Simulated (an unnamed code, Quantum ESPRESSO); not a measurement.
# Mode couplings of HfCo (Pm-3m) in a second program, part 4 of 7

Each step names its level of theory.

So far, highest frequency, solved or plainly interpolated (cm⁻¹): step 4 (phonons and couplings with ph.x: Methfessel–Paxton smearing …) 200. The relaxed cell has a = 3.109 Å (conventional setting).

**6. Phonons and couplings with ph.x: Methfessel–Paxton smearing of 0.2 eV (run 2)**

Level of this step: DFT PBEsol, scalar-relativistic, plane waves, GBRV ultrasoft pseudopotentials (Quantum ESPRESSO).

ph.x gives each mode's frequency and linewidth; λ of a mode follows from Gaussian double-delta sums over the k mesh, here at four widths.

The input, ph.in:

```
phonons and couplings
 &inputph
    prefix='x',
    outdir='./tmp',
    tr2_ph=1.0d-15,
    fildyn='x.dyn',
    fildvscf='dvscf',
    ldisp=.true.,
    nq1=2,
    nq2=2,
    nq3=2,
    electron_phonon='simple',
    el_ph_ngauss=0,
    el_ph_sigma=0.00734986,
    el_ph_nsigma=4,
    alpha_mix(1)=0.5,
    amass(1)=178.49,
    amass(2)=58.9332,
 /
```

Command:

```sh
OMP_NUM_THREADS=1 mpirun -n 4 ph.x -nk 4 -in ph.in > ph.x.log
```

Log:

```text
[banner, memory and clock lines left out]
Program PHONON v.7.5

     ./tmp/x.save/

     IMPORTANT: XC functional enforced from input :
     Exchange-correlation= PBESOL
                           (   1   4  10   8   0   0   0)
     Any further DFT definition will be discarded
     Please, verify this is what you really want

     G-vector sticks info

     Check: negative core charge=   -0.000027

     negative rho (up, down):  1.136E-01 0.000E+00
     Reading collected, re-writing distributed wavefunctions in ./tmp/

     Dynamical matrices for ( 2, 2, 2)  uniform grid of q-points
     (   4 q-points):
       N         xq(1)         xq(2)         xq(3)
       1   0.000000000   0.000000000   0.000000000
       2   0.000000000   0.000000000  -0.500000000
       3   0.000000000  -0.500000000  -0.500000000
       4  -0.500000000  -0.500000000  -0.500000000

     Number and degeneracy of irreps per q-point
       N         xq(1)         xq(2)         xq(3)   N irreps
       1   0.000000000   0.000000000   0.000000000       2
        3   3
       2   0.000000000   0.000000000  -0.500000000       4
        1   2   1   2
       3   0.000000000  -0.500000000  -0.500000000       4
        1   1   2   2
       4  -0.500000000  -0.500000000  -0.500000000       2
        3   3

     Saving dvscf to file. Distribute only q points, not irreducible representations.

     Calculation of q =    0.0000000   0.0000000   0.0000000

     phonons and couplings

     bravais-lattice index     =            1
     lattice parameter (alat)  =       5.8745  a.u.
     unit-cell volume          =     202.7263 (a.u.)^3
     number of atoms/cell      =            2
     number of atomic types    =            2
     kinetic-energy cut-off    =      25.0000  Ry
     charge density cut-off    =     200.0000  Ry
     convergence threshold     =      1.0E-15
     beta                      =       0.5000
     number of iterations used =            4
     Exchange-correlation= PBESOL
                           (   1   4  10   8   0   0   0)

     celldm(1)=    5.87449  celldm(2)=    0.00000  celldm(3)=    0.00000
     celldm(4)=    0.00000  celldm(5)=    0.00000  celldm(6)=    0.00000

     crystal axes: (cart. coord. in units of alat)
               a(1) = (  1.0000  0.0000  0.0000 )
               a(2) = (  0.0000  1.0000  0.0000 )
               a(3) = (  0.0000  0.0000  1.0000 )

     reciprocal axes: (cart. coord. in units 2 pi/alat)
               b(1) = (  1.0000  0.0000  0.0000 )
               b(2) = (  0.0000  1.0000  0.0000 )
               b(3) = (  0.0000  0.0000  1.0000 )

     Atoms inside the unit cell:

     Cartesian axes

     site n.  atom      mass           positions (alat units)
        1  Hf    178.4900   tau(    1) = (    0.50000    0.50000    0.50000  )
        2  Co     58.9332   tau(    2) = (    0.00000    0.00000    0.00000  )

     Computing dynamical matrix for
                    q = (   0.0000000   0.0000000   0.0000000 )

     49 Sym.Ops. (with q -> -q+G )

     G cutoff =  174.8277  (   9771 G-vectors)     FFT grid: ( 27, 27, 27)
     G cutoff =   87.4139  (   3407 G-vectors)  smooth grid: ( 20, 20, 20)

     number of k points=    20  Methfessel-Paxton smearing, width (Ry)=  0.0147

     PseudoPot. # 1 for Hf read from file:
     ./pseudo/Hf.upf
     Pseudo is Ultrasoft + core correction, Zval = 12.0
     Using radial grid of  921 points,  8 beta functions with:
                l(1) =   0
                l(2) =   0
                l(3) =   0
                l(4) =   1
                l(5) =   1
                l(6) =   2
                l(7) =   2
                l(8) =   3
     Q(r) pseudized with  6 coefficients,  rinner =    1.200   1.200   1.200
                                                       1.200   1.200   1.200
                                                       1.200

     PseudoPot. # 2 for Co read from file:
     ./pseudo/Co.upf
     Pseudo is Ultrasoft + core correction, Zval = 17.0
     Using radial grid of  863 points,  6 beta functions with:
                l(1) =   0
                l(2) =   0
                l(3) =   1
                l(4) =   1
                l(5) =   2
                l(6) =   2
     Q(r) pseudized with  8 coefficients,  rinner =    1.200   1.200   1.200
                                                       1.200   1.200

     Mode symmetry, O_h (m-3m)  point group:

     Atomic displacements:
     There are    2 irreducible representations

     Representation     1      3 modes -  To be done

     Representation     2      3 modes -  To be done

     Alpha used in Ewald sum =   1.9000

     negative rho (up, down):  1.136E-01 0.000E+00

     Representation #   1 modes #   1   2   3

     Self-consistent Calculation

     Pert. #  1: Fermi energy shift (Ry) =     0.0000E+00     0.0000E+00
     Pert. #  2: Fermi energy shift (Ry) =     0.0000E+00     0.0000E+00
     Pert. #  3: Fermi energy shift (Ry) =     0.0000E+00     0.0000E+00

      thresh= 1.000E-02 alpha_mix =  0.500 |ddv_scf|^2 =  3.863E-05

     Pert. #  1: Fermi energy shift (Ry) =     0.0000E+00     0.0000E+00
     Pert. #  2: Fermi energy shift (Ry) =     0.0000E+00     0.0000E+00
     Pert. #  3: Fermi energy shift (Ry) =     0.0000E+00     0.0000E+00

      thresh= 6.215E-04 alpha_mix =  0.500 |ddv_scf|^2 =  1.003E-06

     Pert. #  1: Fermi energy shift (Ry) =     0.0000E+00     0.0000E+00
     Pert. #  2: Fermi energy shift (Ry) =     0.0000E+00     0.0000E+00
     Pert. #  3: Fermi energy shift (Ry) =     0.0000E+00     0.0000E+00

      thresh= 1.001E-04 alpha_mix =  0.500 |ddv_scf|^2 =  6.620E-08

     Pert. #  1: Fermi energy shift (Ry) =     0.0000E+00     0.0000E+00
     Pert. #  2: Fermi energy shift (Ry) =     0.0000E+00     0.0000E+00
     Pert. #  3: Fermi energy shift (Ry) =     0.0000E+00     0.0000E+00

      thresh= 2.573E-05 alpha_mix =  0.500 |ddv_scf|^2 =  6.116E-10

     Pert. #  1: Fermi energy shift (Ry) =     0.0000E+00     0.0000E+00
     Pert. #  2: Fermi energy shift (Ry) =     0.0000E+00     0.0000E+00
     Pert. #  3: Fermi energy shift (Ry) =     0.0000E+00     0.0000E+00

      thresh= 2.473E-06 alpha_mix =  0.500 |ddv_scf|^2 =  9.752E-12

     Pert. #  1: Fermi energy shift (Ry) =     0.0000E+00     0.0000E+00
[...]
thresh= 3.123E-07 alpha_mix =  0.500 |ddv_scf|^2 =  1.371E-13

[...]
thresh= 3.703E-08 alpha_mix =  0.500 |ddv_scf|^2 =  2.136E-14

[...]
thresh= 1.462E-08 alpha_mix =  0.500 |ddv_scf|^2 =  4.350E-17

     End of self-consistent calculation

     Convergence has been achieved

     Representation #   2 modes #   4   5   6

[...]
k = 0.1667 0.1667 0.3333 (   431 PWs)   bands (ev):

[...]
k = 0.1667 0.1667-0.5000 (   434 PWs)   bands (ev):

[...]
k = 0.1667 0.3333 0.3333 (   419 PWs)   bands (ev):

[...]
k =-0.3333-0.1667-0.1667 (   431 PWs)   bands (ev):

[...]
k = 0.1667 0.3333-0.5000 (   426 PWs)   bands (ev):

[...]
k =-0.3333-0.1667-1.0000 (   431 PWs)   bands (ev):

[...]
k = 0.1667-0.5000-0.5000 (   412 PWs)   bands (ev):

[...]
k =-0.3333-1.0000-1.0000 (   434 PWs)   bands (ev):

[...]
k = 0.3333 0.3333 0.3333 (   426 PWs)   bands (ev):

[...]
k =-0.1667-0.1667-0.1667 (   428 PWs)   bands (ev):

[...]
k = 0.3333 0.3333-0.5000 (   428 PWs)   bands (ev):

[...]
k =-0.1667-0.1667-1.0000 (   429 PWs)   bands (ev):

[...]
k = 0.3333-0.5000-0.5000 (   428 PWs)   bands (ev):

[...]
k =-0.1667-1.0000-1.0000 (   441 PWs)   bands (ev):

[...]
9.9758  13.9670  14.0611  16.2154  16.2154  16.2671  18.4417  18.8872
    21.6070  21.6070  23.1185  24.5229  28.0269  28.0269  32.2871  34.6110

          k =-0.5000-0.5000-0.5000 (   432 PWs)   bands (ev):

   -77.5158 -44.0263 -40.6958 -40.6958 -40.6958 -12.9931 -12.9931 -12.9931
    15.1263  15.1263  15.1263  15.5949  15.5949  15.5949  17.1728  17.1728
    22.8539  24.8691  24.8691  26.0881  26.0881  26.0881  29.3304  32.4286

          k =-1.0000-1.0000-1.0000 (   437 PWs)   bands (ev):

   -77.5231 -44.1066 -40.7080 -40.7080 -40.7080 -12.5742 -12.5742 -12.5742
     9.3702  13.6969  13.6969  16.2936  16.2936  16.2936  18.7624  18.7624
    23.2390  23.2390  23.2390  25.9662  25.9662  25.9662  34.2479  35.3010

     the Fermi energy is    17.6479 ev

     Writing config to output data dir ./tmp/_ph0/x.q_4/x.save/ :
     XML data file

     phonons and couplings

     bravais-lattice index     =            1
     lattice parameter (alat)  =       5.8745  a.u.
     unit-cell volume          =     202.7263 (a.u.)^3
     number of atoms/cell      =            2
     number of atomic types    =            2
     kinetic-energy cut-off    =      25.0000  Ry
     charge density cut-off    =     200.0000  Ry
     convergence threshold     =      1.0E-15
     beta                      =       0.5000
     number of iterations used =            4
     Exchange-correlation= PBESOL
                           (   1   4  10   8   0   0   0)

     celldm(1)=    5.87449  celldm(2)=    0.00000  celldm(3)=    0.00000
     celldm(4)=    0.00000  celldm(5)=    0.00000  celldm(6)=    0.00000

     crystal axes: (cart. coord. in units of alat)
               a(1) = (  1.0000  0.0000  0.0000 )
               a(2) = (  0.0000  1.0000  0.0000 )
               a(3) = (  0.0000  0.0000  1.0000 )

     reciprocal axes: (cart. coord. in units 2 pi/alat)
               b(1) = (  1.0000  0.0000  0.0000 )
               b(2) = (  0.0000  1.0000  0.0000 )
               b(3) = (  0.0000  0.0000  1.0000 )

     Atoms inside the unit cell:

     Cartesian axes

     site n.  atom      mass           positions (alat units)
        1  Hf    178.4900   tau(    1) = (    0.50000    0.50000    0.50000  )
        2  Co     58.9332   tau(    2) = (    0.00000    0.00000    0.00000  )

     Computing dynamical matrix for
                    q = (  -0.5000000  -0.5000000  -0.5000000 )

     49 Sym.Ops. (with q -> -q+G )

     G cutoff =  174.8277  (   9771 G-vectors)     FFT grid: ( 27, 27, 27)
     G cutoff =   87.4139  (   3407 G-vectors)  smooth grid: ( 20, 20, 20)

     number of k points=    40  Methfessel-Paxton smearing, width (Ry)=  0.0147

     PseudoPot. # 1 for Hf read from file:
     ./pseudo/Hf.upf
     Pseudo is Ultrasoft + core correction, Zval = 12.0
     Using radial grid of  921 points,  8 beta functions with:
[...]
l(7) =   2
                l(8) =   3
     Q(r) pseudized with  6 coefficients,  rinner =    1.200   1.200   1.200
                                                       1.200   1.200   1.200
                                                       1.200

     PseudoPot. # 2 for Co read from file:
     ./pseudo/Co.upf
     Pseudo is Ultrasoft + core correction, Zval = 17.0
     Using radial grid of  863 points,  6 beta functions with:
                l(1) =   0
                l(2) =   0
                l(3) =   1
                l(4) =   1
                l(5) =   2
                l(6) =   2
     Q(r) pseudized with  8 coefficients,  rinner =    1.200   1.200   1.200
                                                       1.200   1.200

     Mode symmetry, O_h (m-3m)  point group:

     Atomic displacements:
     There are    2 irreducible representations

     Representation     1      3 modes -  To be done

     Representation     2      3 modes -  To be done

     Alpha used in Ewald sum =   1.9000

     negative rho (up, down):  1.136E-01 0.000E+00

     Representation #   1 modes #   1   2   3

     Self-consistent Calculation

[...]
End of self-consistent calculation

     Convergence has been achieved

     Representation #   2 modes #   4   5   6

     Self-consistent Calculation

      thresh= 1.000E-02 alpha_mix =  0.500 |ddv_scf|^2 =  7.717E-05

      thresh= 8.785E-04 alpha_mix =  0.500 |ddv_scf|^2 =  2.791E-06

      thresh= 1.671E-04 alpha_mix =  0.500 |ddv_scf|^2 =  1.463E-07

      thresh= 3.825E-05 alpha_mix =  0.500 |ddv_scf|^2 =  3.182E-10

      thresh= 1.784E-06 alpha_mix =  0.500 |ddv_scf|^2 =  3.596E-12

      thresh= 1.896E-07 alpha_mix =  0.500 |ddv_scf|^2 =  2.739E-13

      thresh= 5.233E-08 alpha_mix =  0.500 |ddv_scf|^2 =  2.531E-15

      thresh= 5.031E-09 alpha_mix =  0.500 |ddv_scf|^2 =  7.963E-18

     End of self-consistent calculation

     Convergence has been achieved

     Number of q in the star =    1
     List of q in the star:
          1  -0.500000000  -0.500000000  -0.500000000

     Diagonalizing the dynamical matrix

     q = (   -0.500000000  -0.500000000  -0.500000000 )

 **************************************************************************
     freq (    1) =       2.467772 [THz] =      82.315999 [cm-1]
     freq (    2) =       2.467772 [THz] =      82.315999 [cm-1]
     freq (    3) =       2.467772 [THz] =      82.315999 [cm-1]
     freq (    4) =       4.759346 [THz] =     158.754678 [cm-1]
     freq (    5) =       4.759346 [THz] =     158.754678 [cm-1]
     freq (    6) =       4.759346 [THz] =     158.754678 [cm-1]
 **************************************************************************

     Mode symmetry, O_h (m-3m)  point group:

     freq (   1-   3) =         82.3  [cm-1]   --> T_1u G_15  G_4-
     freq (   4-   6) =        158.8  [cm-1]   --> T_2g G_25' G_5+

     Gaussian Broadening:   0.007 Ry, ngauss=   0
     DOS =  7.160261 states/spin/Ry/Unit Cell at Ef= 17.660744 eV
     double delta at Ef =318.018226
[...]
Gaussian Broadening:   0.015 Ry, ngauss=   0
     DOS =  8.906859 states/spin/Ry/Unit Cell at Ef= 17.680245 eV
     double delta at Ef =289.288323
[...]
Gaussian Broadening:   0.022 Ry, ngauss=   0
     DOS = 10.779665 states/spin/Ry/Unit Cell at Ef= 17.700302 eV
     double delta at Ef =260.100914
[...]
lambda(    5)=  0.0074   gamma=    1.74 GHz
     lambda(    6)=  0.0074   gamma=    1.74 GHz

     Gaussian Broadening:   0.029 Ry, ngauss=   0
     DOS = 12.142024 states/spin/Ry/Unit Cell at Ef= 17.706686 eV
     double delta at Ef =292.590533
     lambda(    1)=  0.5005   gamma=   35.34 GHz
     lambda(    2)=  0.5005   gamma=   35.34 GHz
     lambda(    3)=  0.5005   gamma=   35.34 GHz
     lambda(    4)=  0.0106   gamma=    2.77 GHz
     lambda(    5)=  0.0106   gamma=    2.77 GHz
     lambda(    6)=  0.0106   gamma=    2.77 GHz
```

Hardware: 4 MPI ranks of Arm Neoverse V2, shared host.

Numbers from this step:

- highest frequency, solved or plainly interpolated: 197.5 cm⁻¹
- omega log against width: 10.83, 12, 11.68, 11.56 meV, at widths 0.1 to 0.4 eV

As ph.x prints them, no sum rule imposed; at the zone centre the sum is no linewidth. Double-delta sums:

| q1 | q2 | q3 | star | mode | omega (meV) | lambda_q, sigma 0.1 eV | lambda_q, sigma 0.2 eV | lambda_q, sigma 0.3 eV | lambda_q, sigma 0.4 eV | half width at sigma 0.2 (meV) |
| --- | --- | --- | --- | --- | --- | --- | --- | --- | --- | --- |
| 0 | 0 | 0 | 1 | 1 | -1.39 | 0 | 0 | 0 | 0 | 0 |
| 0 | 0 | 0 | 1 | 2 | -1.39 | 0 | 0 | 0 | 0 | 0 |
| 0 | 0 | 0 | 1 | 3 | -1.39 | 0 | 0 | 0 | 0 | 0 |
| 0 | 0 | 0 | 1 | 4 | 17.69 | 0.0095 | 0.0377 | 0.0307 | 0.027 | 0.02424 |
| 0 | 0 | 0 | 1 | 5 | 17.69 | 0.0095 | 0.0377 | 0.0307 | 0.027 | 0.02424 |
| 0 | 0 | 0 | 1 | 6 | 17.69 | 0.0095 | 0.0377 | 0.0307 | 0.027 | 0.02424 |
| 0 | 0 | -0.5 | 3 | 1 | 8.803 | 0.0051 | 0.064 | 0.0654 | 0.063 | 0.01022 |
| 0 | 0 | -0.5 | 3 | 2 | 8.803 | 0.0051 | 0.064 | 0.0654 | 0.063 | 0.01022 |
| 0 | 0 | -0.5 | 3 | 3 | 14.66 | 0.0053 | 0.1379 | 0.1873 | 0.2066 | 0.06092 |
| 0 | 0 | -0.5 | 3 | 4 | 14.66 | 0.0053 | 0.1379 | 0.1873 | 0.2066 | 0.06092 |
| 0 | 0 | -0.5 | 3 | 5 | 21.44 | 0.0011 | 0.0421 | 0.0664 | 0.0841 | 0.03979 |
| 0 | 0 | -0.5 | 3 | 6 | 24.48 | 0.0038 | 0.0412 | 0.0628 | 0.0747 | 0.05074 |
| 0 | -0.5 | -0.5 | 3 | 1 | 8.982 | 5.00e-4 | 0.2228 | 0.4806 | 0.5959 | 0.03697 |
| 0 | -0.5 | -0.5 | 3 | 2 | 9.335 | 0 | 0.0026 | 0.0179 | 0.0309 | 4.55e-4 |
| 0 | -0.5 | -0.5 | 3 | 3 | 11.29 | 0.0298 | 0.1699 | 0.1927 | 0.2292 | 0.04454 |
| 0 | -0.5 | -0.5 | 3 | 4 | 11.29 | 0.0298 | 0.1699 | 0.1927 | 0.2292 | 0.04454 |
| 0 | -0.5 | -0.5 | 3 | 5 | 19.4 | 0.0099 | 0.0573 | 0.0528 | 0.051 | 0.04433 |
| 0 | -0.5 | -0.5 | 3 | 6 | 19.4 | 0.0099 | 0.0573 | 0.0528 | 0.051 | 0.04433 |
| -0.5 | -0.5 | -0.5 | 1 | 1 | 10.21 | 0.3741 | 0.2532 | 0.3567 | 0.5005 | 0.05426 |
| -0.5 | -0.5 | -0.5 | 1 | 2 | 10.21 | 0.3741 | 0.2532 | 0.3567 | 0.5005 | 0.05426 |
| -0.5 | -0.5 | -0.5 | 1 | 3 | 10.21 | 0.3741 | 0.2532 | 0.3567 | 0.5005 | 0.05426 |
| -0.5 | -0.5 | -0.5 | 1 | 4 | 19.68 | 0.0056 | 0.0043 | 0.0074 | 0.0106 | 0.003433 |
| -0.5 | -0.5 | -0.5 | 1 | 5 | 19.68 | 0.0056 | 0.0043 | 0.0074 | 0.0106 | 0.003433 |
| -0.5 | -0.5 | -0.5 | 1 | 6 | 19.68 | 0.0056 | 0.0043 | 0.0074 | 0.0106 | 0.003433 |

Mean over the q mesh without its centre; few wavevectors enter, so none of the widths can be taken as converged. Coupling constant λ, lambda against Gaussian width:

| Gaussian width (eV) | coupling constant λ, lambda |
| --- | --- |
| 0.100 | 0.208 |
| 0.200 | 0.611 |
| 0.300 | 0.852 |
| 0.400 | 1.03 |

λ runs from 0.208 at 0.1 eV to 1.03 at 0.4 eV.

(Continued in part 5 of 7.)

[Logs are printed without paths, hosts, clocks, repeated set-up lines and the standing remarks that a program may print on its own settings, such as how far it seeks lower states.]

[Hosts, paths, dates, database ids (printed as entryN), source tags and the programs' standing remarks are cut or masked in the printed files.]
